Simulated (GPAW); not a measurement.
**wurtzite (AlN)₁₋ₓ(InN)ₓ at x = 0: the N K absorption edge**

What does the N K edge look like in wurtzite (AlN)₁₋ₓ(InN)ₓ at x = 0?

Calculated with GPAW 26.7.0; X-ray absorption from dipole matrix elements to empty bands, plane-wave PAW PBE.

## 1. The structure

It takes space group P6_3mc (No. 186, hexagonal). Conventional cell: a = 3.112 Å, b = 3.112 Å, c = 4.982 Å, α = 90.00°, β = 90.00°, γ = 120.00°. Nearest to Al lie 4 N at 1.89 Å. Nearest to N lie 4 Al at 1.89 Å. 16-atom wurtzite cell, 0 of 8 Al sites taken by In at random, lattice constants typed for the ends and interpolated (Vegard). Farther neighbours and most contacts between anions are not listed.

Structure file:

```xyz
16
Lattice="6.2240 0.0000 0.0000 0.0000 5.3901 0.0000 0.0000 0.0000 4.9820" Properties=species:S:1:pos:R:3 pbc="T T T"
Al    0.0000    0.0000    0.0000
N     0.0000    1.7967    0.5975
Al    0.0000    1.7967    2.4910
N     0.0000    0.0000    3.0885
Al    1.5560    2.6951    0.0000
N     1.5560    4.4918    0.5975
Al    1.5560    4.4918    2.4910
N     1.5560    2.6951    3.0885
Al    3.1120    0.0000    0.0000
N     3.1120    1.7967    0.5975
Al    3.1120    1.7967    2.4910
N     3.1120    0.0000    3.0885
Al    4.6680    2.6951    0.0000
N     4.6680    4.4918    0.5975
Al    4.6680    4.4918    2.4910
N     4.6680    2.6951    3.0885
```

## 2. Relaxation

Bond lengths around the absorber set the edge shape, so the atoms are relaxed before any spectrum.

File relax.py:

```python
import numpy as np
from ase import Atoms
from ase.parallel import parprint, paropen
from gpaw import GPAW, PW, FermiDirac, Mixer, MixerDif, setup_paths
from ase.optimize import BFGS

atoms = Atoms('AlNAlNAlNAlNAlNAlNAlNAlN',
    cell=[[6.224, 0, 0],
     [0, 5.390142, 0],
     [0, 0, 4.982]],
    scaled_positions=[[0, 0, 0],
     [0, 0.333333, 0.119938],
     [0, 0.333333, 0.5],
     [0, 0, 0.619938],
     [0.25, 0.5, 0],
     [0.25, 0.833333, 0.119938],
     [0.25, 0.833333, 0.5],
     [0.25, 0.5, 0.619938],
     [0.5, 0, 0],
     [0.5, 0.333333, 0.119938],
     [0.5, 0.333333, 0.5],
     [0.5, 0, 0.619938],
     [0.75, 0.5, 0],
     [0.75, 0.833333, 0.119938],
     [0.75, 0.833333, 0.5],
     [0.75, 0.5, 0.619938]],
    pbc=True)
atoms.calc = GPAW(legacy_gpaw=True, mode=PW(500, force_complex_dtype=True), xc='PBE', setups={},
    kpts={'size': (3, 3, 4), 'gamma': True}, occupations=FermiDirac(0.08),
    charge=0, mixer=Mixer(0.1, 5, 50), maxiter=150,
    convergence={'density': 0.0001, 'eigenstates': 1e-6}, txt='relax.txt')
steps = []
opt = BFGS(atoms, logfile='-')
opt.attach(lambda: steps.append([atoms.get_potential_energy(), float(np.linalg.norm(atoms.get_forces(), axis=1).max())]))
done = opt.run(fmax=0.05, steps=30)
out = dict(done=bool(done), steps=steps, frac=atoms.get_scaled_positions().tolist())
import json
with paropen('out.json', 'w') as f:
    json.dump(out, f)
```

Started as:

```
$ OMP_NUM_THREADS=1 mpirun -n 4 gpaw python relax.py
```

Numbers of over 12 decimals in the logs are rounded to 6 here.

Log:

```text
Input parameters:
  convergence: {density: 0.0001,
                eigenstates: 1e-06}
  kpts: {gamma: True,
         size: (3, 3, 4)}
  maxiter: 150
  mixer: {backend: pulay,
          beta: 0.1,
          method: separate,
          nmaxold: 5,
          weight: 50}
  mode: {ecut: 500.0,
         force_complex_dtype: True,
         name: pw}
  occupations: {fixmagmom: False,
                name: fermi-dirac,
[...]
Fermi level: 8.08060

Gap: 4.110 eV
Transition (v -> c):
  (s=0, k=0, n=31, [0.00, 0.00, 0.00]) -> (s=0, k=0, n=32, [0.00, 0.00, 0.00])
No difference between direct/indirect transitions

Forces in eV/Ang:
[...]
14 Al   -0.00082    0.00057   -0.00488
 15 N    -0.00052   -0.00002    0.01813
Step     Time          Energy          fmax
BFGS:    0 02:14:39     -114.066634        0.137077
BFGS:    1 02:14:44     -114.069504        0.086536
BFGS:    2 02:14:52     -114.071251        0.018147
[key lines of the parts left out:]
Converged after 6 iterations.
Dipole moment: (-0.000000, 4.391381, -6.848752) |e|*Ang
Free energy:   -114.071251
```

Run time: 34 s. Hardware: 4 MPI ranks of Intel Xeon Platinum 8223CL at 3.00GHz (Skylake/Cascade Lake), shared host; peak memory 0.28 GiB.

In 2 steps the energy fell by 5 meV (energies extrapolated to zero smearing) and the largest force to 0.018 eV/Å. Atom 2 (N; the text counts from 1, the script from 0) is among those that moved most, by 0.01 Å.

## 3. Ground state of the crystal

The ground state comes first: it tells whether the system has a gap, which decides how the excited electron is treated.

File scf.py:

```python
import numpy as np
from ase import Atoms
from ase.parallel import parprint, paropen
from gpaw import GPAW, PW, FermiDirac, Mixer, MixerDif, setup_paths
from gpaw.test import gen
setup_paths.insert(0, '.')
gen('N', name='nch1s', xcname='PBE', corehole=(1, 0, 0), write_xml=True)
from gpaw.mpi import world
world.barrier()

atoms = Atoms('AlNAlNAlNAlNAlNAlNAlNAlN',
    cell=[[6.224, 0, 0],
     [0, 5.390142, 0],
     [0, 0, 4.982]],
    scaled_positions=[[0, 0.9999669, 0.0009737],
     [0, 0.3331664, 0.1188775],
     [0, 0.3333383, 0.5009372],
     [0, 0.0000292, 0.6189926],
     [0.2499996, 0.4999702, 0.0009706],
     [0.2500186, 0.833165, 0.1188783],
     [0.2499996, 0.8333349, 0.500934],
     [0.2500187, 0.5000305, 0.6189935],
     [0.5, 0.9999765, 0.0009677],
     [0.5, 0.3331636, 0.1188783],
     [0.5, 0.3333287, 0.5009312],
     [0.5, 0.0000323, 0.6189929],
     [0.7500004, 0.4999702, 0.0009706],
     [0.7499814, 0.833165, 0.1188783],
     [0.7500004, 0.8333349, 0.500934],
     [0.7499813, 0.5000305, 0.6189935]],
    pbc=True)
atoms.calc = calc = GPAW(legacy_gpaw=True, mode=PW(500, force_complex_dtype=True), xc='PBE', setups={1: 'nch1s'},
    kpts={'size': (4, 5, 5), 'gamma': True}, occupations=FermiDirac(0.05),
    charge=0, mixer=Mixer(0.1, 5, 50), maxiter=150,
    convergence={'density': 0.0001, 'eigenstates': 1e-6}, txt='scf.txt')
energy = atoms.get_potential_energy() + calc.get_reference_energy()
ef = calc.get_fermi_level()
out = dict(energy=energy, fermi=ef, forces=atoms.get_forces().tolist())
parprint(f'all-electron energy {energy:.4f} eV, Fermi level {ef:.4f} eV')
ev = np.array([[calc.get_eigenvalues(k, s) for k in range(len(calc.get_ibz_k_points()))] for s in range(calc.get_number_of_spins())])
out['homo'], out['lumo'], out['counts'] = ev[ev < ef].max(), ev[ev > ef].min(), sorted(set((ev < ef).sum((0, 2)).tolist()))
out['filled'] = (ev[:, 0] < ef).sum(1).tolist()
import json
with paropen('out.json', 'w') as f:
    json.dump(out, f)
```

Started as:

```
$ OMP_NUM_THREADS=1 mpirun -n 4 gpaw python scf.py
```

Log:

```text
Input parameters:
  convergence: {density: 0.0001,
                eigenstates: 1e-06}
  kpts: {gamma: True,
         size: (4, 5, 5)}
  maxiter: 150
  mixer: {backend: pulay,
          beta: 0.1,
          method: separate,
          nmaxold: 5,
          weight: 50}
  mode: {ecut: 500.0,
         force_complex_dtype: True,
         name: pw}
  occupations: {fixmagmom: False,
                name: fermi-dirac,
                width: 0.05}
  setups: {1: nch1s}
  xc: PBE

Initialize ...

[... PAW data sets ...]

Reference energy: -64681.158246  # eV

Spin-paired calculation

[... convergence settings ...]
Symmetries present (total): 2
  [... symmetry matrices ...]

100 k-points: 4 x 5 x 5 Monkhorst-Pack grid + [1/8,0.000000,0.000000]
39 k-points in the irreducible part of the Brillouin zone
       k-points in crystal coordinates                weights
   0:     0.00000000    0.00000000    0.00000000          1/100
   1:     0.00000000    0.00000000    0.20000000          2/100
   2:     0.00000000    0.00000000    0.40000000          2/100
   3:     0.00000000    0.20000000   -0.40000000          2/100
   4:     0.00000000    0.20000000   -0.20000000          2/100
   5:     0.00000000    0.20000000    0.00000000          2/100
   6:     0.00000000    0.20000000    0.20000000          2/100
   7:     0.00000000    0.20000000    0.40000000          2/100
   8:     0.00000000    0.40000000   -0.40000000          2/100
   9:     0.00000000    0.40000000   -0.20000000          2/100
          ...
  38:     0.50000000    0.40000000    0.40000000          2/100

Wave functions: Plane wave expansion
  Cutoff energy: 500.000 eV
  Number of coefficients (min, max): 4220, 4279
  Pulay-stress correction: 0.000000 eV/Ang^3 (de/decut=0.000000)
  Using FFTW library
  Wavefunction extrapolation:
    Improved wavefunction reuse through dual PAW basis

Occupation numbers: Fermi-Dirac:
  width: 0.0500  # eV

Eigensolver
   Davidson(niter=2)

Densities:
  Coarse grid: 35*28*27 grid
  Fine grid: 70*56*54 grid
  Total Charge: 0.000000

Density mixing:
  Method: separate
  Backend: pulay
  Linear mixing parameter: 0.1
  old densities: 5
  Width of damping distribution: 1.1
  Damping of long wavelength oscillations: 50

[... Hamiltonian set-up ...]
Number of atoms: 16
Number of atomic orbitals: 64
Number of bands in calculation: 43
Number of valence electrons: 64
Bands to converge: occupied

... initialized

Initializing position-dependent things.

Density initialized from atomic densities
Creating initial wave functions:
  43 bands from LCAO basis set

Positions:
   0 Al     0.000000    5.389964    0.004851    ( 0.0000,  0.0000,  0.0000)
   1 N      0.000000    1.795814    0.592248    ( 0.0000,  0.0000,  0.0000)
   2 Al     0.000000    1.796741    2.495669    ( 0.0000,  0.0000,  0.0000)
   3 N      0.000000    0.000157    3.083821    ( 0.0000,  0.0000,  0.0000)
   4 Al     1.555998    2.694910    0.004836    ( 0.0000,  0.0000,  0.0000)
   5 N      1.556116    4.490878    0.592252    ( 0.0000,  0.0000,  0.0000)
   6 Al     1.555998    4.491793    2.495653    ( 0.0000,  0.0000,  0.0000)
[...]
13 N      4.667884    4.490878    0.592252    ( 0.0000,  0.0000,  0.0000)
  14 Al     4.668002    4.491793    2.495653    ( 0.0000,  0.0000,  0.0000)
  15 N      4.667884    2.695235    3.083826    ( 0.0000,  0.0000,  0.0000)

Unit cell:
           periodic     x           y           z      points  spacing
  1. axis:    yes    6.224000    0.000000    0.000000    35     0.1778
  2. axis:    yes    0.000000    5.390142    0.000000    28     0.1925
  3. axis:    yes    0.000000    0.000000    4.982000    27     0.1845

  Lengths:   6.224000   5.390142   4.982000
  Angles:   90.000000  90.000000  90.000000

Effective grid spacing dv^(1/3) = 0.1849

iter:   1  -128.591979
iter:   2  -121.583561   -1.06  -0.56
iter:   3  -113.907904   -0.44  -0.67
iter:   4  -114.286356   -1.09  -1.07
iter:   5  -114.093856   -1.89  -1.41
iter:   6  -114.072135   -3.00  -2.17
iter:   7  -114.076464c  -3.60  -2.52
iter:   8  -114.071518c  -3.60  -2.48
iter:   9  -114.071534c  -5.44  -3.67
iter:  10  -114.071591c  -5.18  -3.63
iter:  11  -114.071530c  -5.76  -3.39
iter:  12  -114.071531c  -6.34c -4.02c

Converged after 12 iterations.

Dipole moment: (-0.000000, 4.392296, -6.850110) |e|*Ang

Energy contributions relative to reference atoms: (reference = -64681.158246)

Kinetic:       +111.815881
Potential:      -89.062153
External:        +0.000000
XC:            -136.261138
Entropy (-ST):   -0.000000
Local:           -0.564121
SIC:             +0.000000
--------------------------
Free energy:   -114.071531
Extrapolated:  -114.071531

Showing only first 2 kpts
 Kpt  Band  Eigenvalues  Occupancy
  0    30      5.97018    2.00000
  0    31      6.19822    2.00000
  0    32     10.30828    0.00000
  0    33     11.90321    0.00000

  1    30      5.91055    2.00000
  1    31      5.91143    2.00000
  1    32     10.99902    0.00000
  1    33     11.37359    0.00000

Fermi level: 7.44707

Gap: 4.110 eV
Transition (v -> c):
  (s=0, k=0, n=31, [0.00, 0.00, 0.00]) -> (s=0, k=0, n=32, [0.00, 0.00, 0.00])
No difference between direct/indirect transitions

Forces in eV/Ang:
  0 Al    0.00000   -0.01101   -0.00939
  1 N     0.00000   -0.00686    0.00694
  2 Al    0.00000    0.00139   -0.00515
  3 N     0.00000    0.00005    0.01074
  4 Al    0.00038   -0.01014   -0.00993
  5 N    -0.00006   -0.00719    0.00706
  6 Al    0.00041    0.00049   -0.00568
[...]
13 N     0.00006   -0.00719    0.00706
 14 Al   -0.00041    0.00049   -0.00568
 15 N    -0.00003    0.00034    0.01090
Scalar-relativistic atomic PBE calculation for N (Nitrogen, Z=7)
Core hole in 1s state (1s occupation: 2.0)
300 radial gridpoints.
|------------------------------------------------|
|------------------------------------------------|
[... the atom generator's iteration count ...]

Energy contributions:
-------------------------
Kinetic:      +54.339986
XC:            -6.566540
Potential:   -102.225710
-------------------------
Total:        -54.452265

state      eigenvalue         ekin         rmax
-----------------------------------------------
1s^2.0 :   -14.137683    22.057244        0.148
2s^2.0 :    -0.682897     2.376541        1.013
2p^3.0 :    -0.260504     1.824138        0.974
-----------------------------------------------
(units: Bohr and Hartree)

Generating PAW setup
Kinetic energy of the core from tauc = 44.141722
Cutoffs:
rc(s)=1.140
rc(p)=1.000
rc(d)=1.090
rc(vbar)=1.120
rc(comp)=1.090
rc(nct)=1.140

Kinetic energy of the core states: 44.114489
Charge: 0.0
Core electrons: 2.0
Valence electrons: 5.0
Pseudo-core charge: 0.012446
Shape function alpha=8.417
Pseudo-electron charge 5.019651
state    eigenvalue         norm
--------------------------------
2s(2) :    -0.682897     1.073459
*s    :     0.317103
2p(3) :    -0.260504     0.953429
*p    :     0.739496
*d    :     0.000000
--------------------------------

Diagonalizing with gridspacing h=0.050

state   all-electron     PAW
-------------------------------
2s:      -0.682897    -0.683965
2p:      -0.260504    -0.262602
*d:                    0.047814
*f:                    0.075943
-------------------------------
all-electron energy -64795.2298 eV, Fermi level 7.4471 eV
```

Wall time 43 s (4 MPI ranks); peak memory 0.3 GiB.

The mesh shows a gap of 4.11 eV. The excited electron is kept all the same, so that all members of the series, with or without a gap, are treated alike.

## 4. Cell without a hole, the energy reference

The photon energy needs a difference of total energies, so the cell and mesh of the coming hole run are first run without a hole.

scf.py, as its differences from that of step 3:

```diff
@@ -32,3 +32,3 @@
 atoms.calc = calc = GPAW(legacy_gpaw=True, mode=PW(500, force_complex_dtype=True), xc='PBE', setups={1: 'nch1s'},
-    kpts={'size': (4, 5, 5), 'gamma': True}, occupations=FermiDirac(0.05),
+    kpts={'size': (3, 3, 3), 'gamma': True}, occupations=FermiDirac(0.02),
     charge=0, mixer=Mixer(0.1, 5, 50), maxiter=150,
```

Log:

```text
Input parameters:
  convergence: {density: 0.0001,
                eigenstates: 1e-06}
  kpts: {gamma: True,
         size: (3, 3, 3)}
  maxiter: 150
  mixer: {backend: pulay,
          beta: 0.1,
          method: separate,
          nmaxold: 5,
          weight: 50}
  mode: {ecut: 500.0,
         force_complex_dtype: True,
         name: pw}
  occupations: {fixmagmom: False,
                name: fermi-dirac,
[...]
--------------------------------
2s(2) :    -0.682897     1.073459
*s    :     0.317103
2p(3) :    -0.260504     0.953429
*p    :     0.739496
*d    :     0.000000
--------------------------------

Diagonalizing with gridspacing h=0.050

state   all-electron     PAW
-------------------------------
2s:      -0.682897    -0.683965
2p:      -0.260504    -0.262602
*d:                    0.047814
*f:                    0.075943
-------------------------------
all-electron energy -64795.2219 eV, Fermi level 7.0111 eV
[key lines of the parts left out:]
Converged after 13 iterations.
Dipole moment: (-0.000000, 4.390632, -6.847451) |e|*Ang
Free energy:   -114.063698
Fermi level: 7.01108
```

Wall time 16 s (4 MPI ranks); peak memory 0.24 GiB.

Reference energy: -64795.222 eV with the cores included.

(Part 1 of 3 ends here.)

[Banner, clock and machine lines of the logs are left out without a mark of their own.]

[Logs are printed without paths, hosts, clocks, repeated set-up lines and the standing remarks that a program may print on its own settings, such as how far it seeks lower states.]

[Hosts, paths, dates, database ids (printed as entryN), source tags and the programs' standing remarks are cut or masked in the printed files.]

[Lists of maxima count a maximum above −3 eV only where it reaches 4 % of the highest in the window and stands out from its surroundings by 2 % of it (1.5 % where it reaches 55 %); shoulders and weaker maxima are passed over, and of the rest the first, up to two pre-edge ones and the few strongest are named.]
